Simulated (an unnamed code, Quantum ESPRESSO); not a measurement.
Entries from a set of simulations; values are calculated unless marked as measured.

**Evanescent states of CsCl, caesium chloride type, lattice constant set to 3.972 Å**

The structure is cubic, space group Pm-3m (No. 221). Conventional cell: a = 3.972 Å, b = 3.972 Å, c = 3.972 Å, α = 90.00°, β = 90.00°, γ = 90.00°. Nearest to Cs lie 8 Cl at 3.44 Å. Cl has 8 Cs at 3.44 Å nearest. Farther neighbours and most contacts between anions are not listed.

```
Cs Cl
1.0
     3.97200    0.00000    0.00000
     0.00000    3.97200    0.00000
     0.00000    0.00000    3.97200
Cs Cl
1 1
Direct
  0.00000 0.00000 0.00000
  0.50000 0.50000 0.50000
```

- method: plane-wave DFT, LDA, GBRV ultrasoft pseudopotentials (and 2 further levels or steps)
- program: Quantum ESPRESSO 7.5 and the unnamed code
- settings of one run: cutoff 40 Ry, fixed occupations, nbnd 12, SCF threshold 1.00e-9 Ry, gbrv-lda-1.5 potentials, 6×6×6 k-mesh, mpi ranks 2, pools 2, omp threads 1
- notes: The structure was built from a prototype and need not be the compound’s stable phase. A semilocal gap is too small, often by a third to a half and by more in narrow-gap crystals, so real barriers decay faster. Spin-orbit coupling is left out; depending on the atoms that carry the levels of interest, it can split and shift them by tens to hundreds of meV.
- gap on the SCF mesh: 5.00 eV
- smallest κ at mid-gap among the four k points, at the zone centre: 0.354 Å⁻¹
- peak of the smallest κ in the stop band at the zone centre: 0.354 Å⁻¹
- peak of the smallest κ in the stop band at (1/2, 0): 0.573 Å⁻¹
- peak of the smallest κ in the stop band at (1/2, 1/2): 0.381 Å⁻¹
- peak of the smallest κ in the stop band at (1/4, 0): 0.489 Å⁻¹
- energy of the peak at the zone centre, over the highest filled level: 2.40 eV
- peak at the zone centre by the unnamed code: 0.354 Å⁻¹

With a gap of 5.00 eV on the mesh, the smallest κ at mid-gap among the four k points, at the zone centre is 0.354 Å⁻¹ (LDA, GBRV ultrasoft). For a barrier with the Fermi level at mid-gap the slowest state found, at the zone centre, loses a factor of ten in probability every 3.3 Å or so.

Wall times in the study that this comes from, which may hold more runs than are used here (LDA, CsCl, 2 atoms), on shared hosts:

| program | run | k-mesh | cutoff | hardware | runs | wall time |
| --- | --- | --- | --- | --- | --- | --- |
| unnamed code | SCF and transmission | 6×6×6 | 420 eV | 2 threads of Intel Xeon Platinum 8259CL at 2.50GHz (Skylake/Cascade Lake) | 1 | 20 s |

Each time is that of one step. Some steps read the files of earlier runs, which need not all be listed here.

[Logs are printed without paths, hosts, clocks, repeated set-up lines and the standing remarks that a program may print on its own settings, such as how far it seeks lower states.]

[Hosts, paths, dates, database ids (printed as entryN), source tags and the programs' standing remarks are cut or masked in the printed files.]

[Maps of the electrostatic potential energy from the unnamed code leave out the sawtooth potential of an applied field or a dipole correction, so their vacuum need not be flat; planar profiles and work functions include it.]
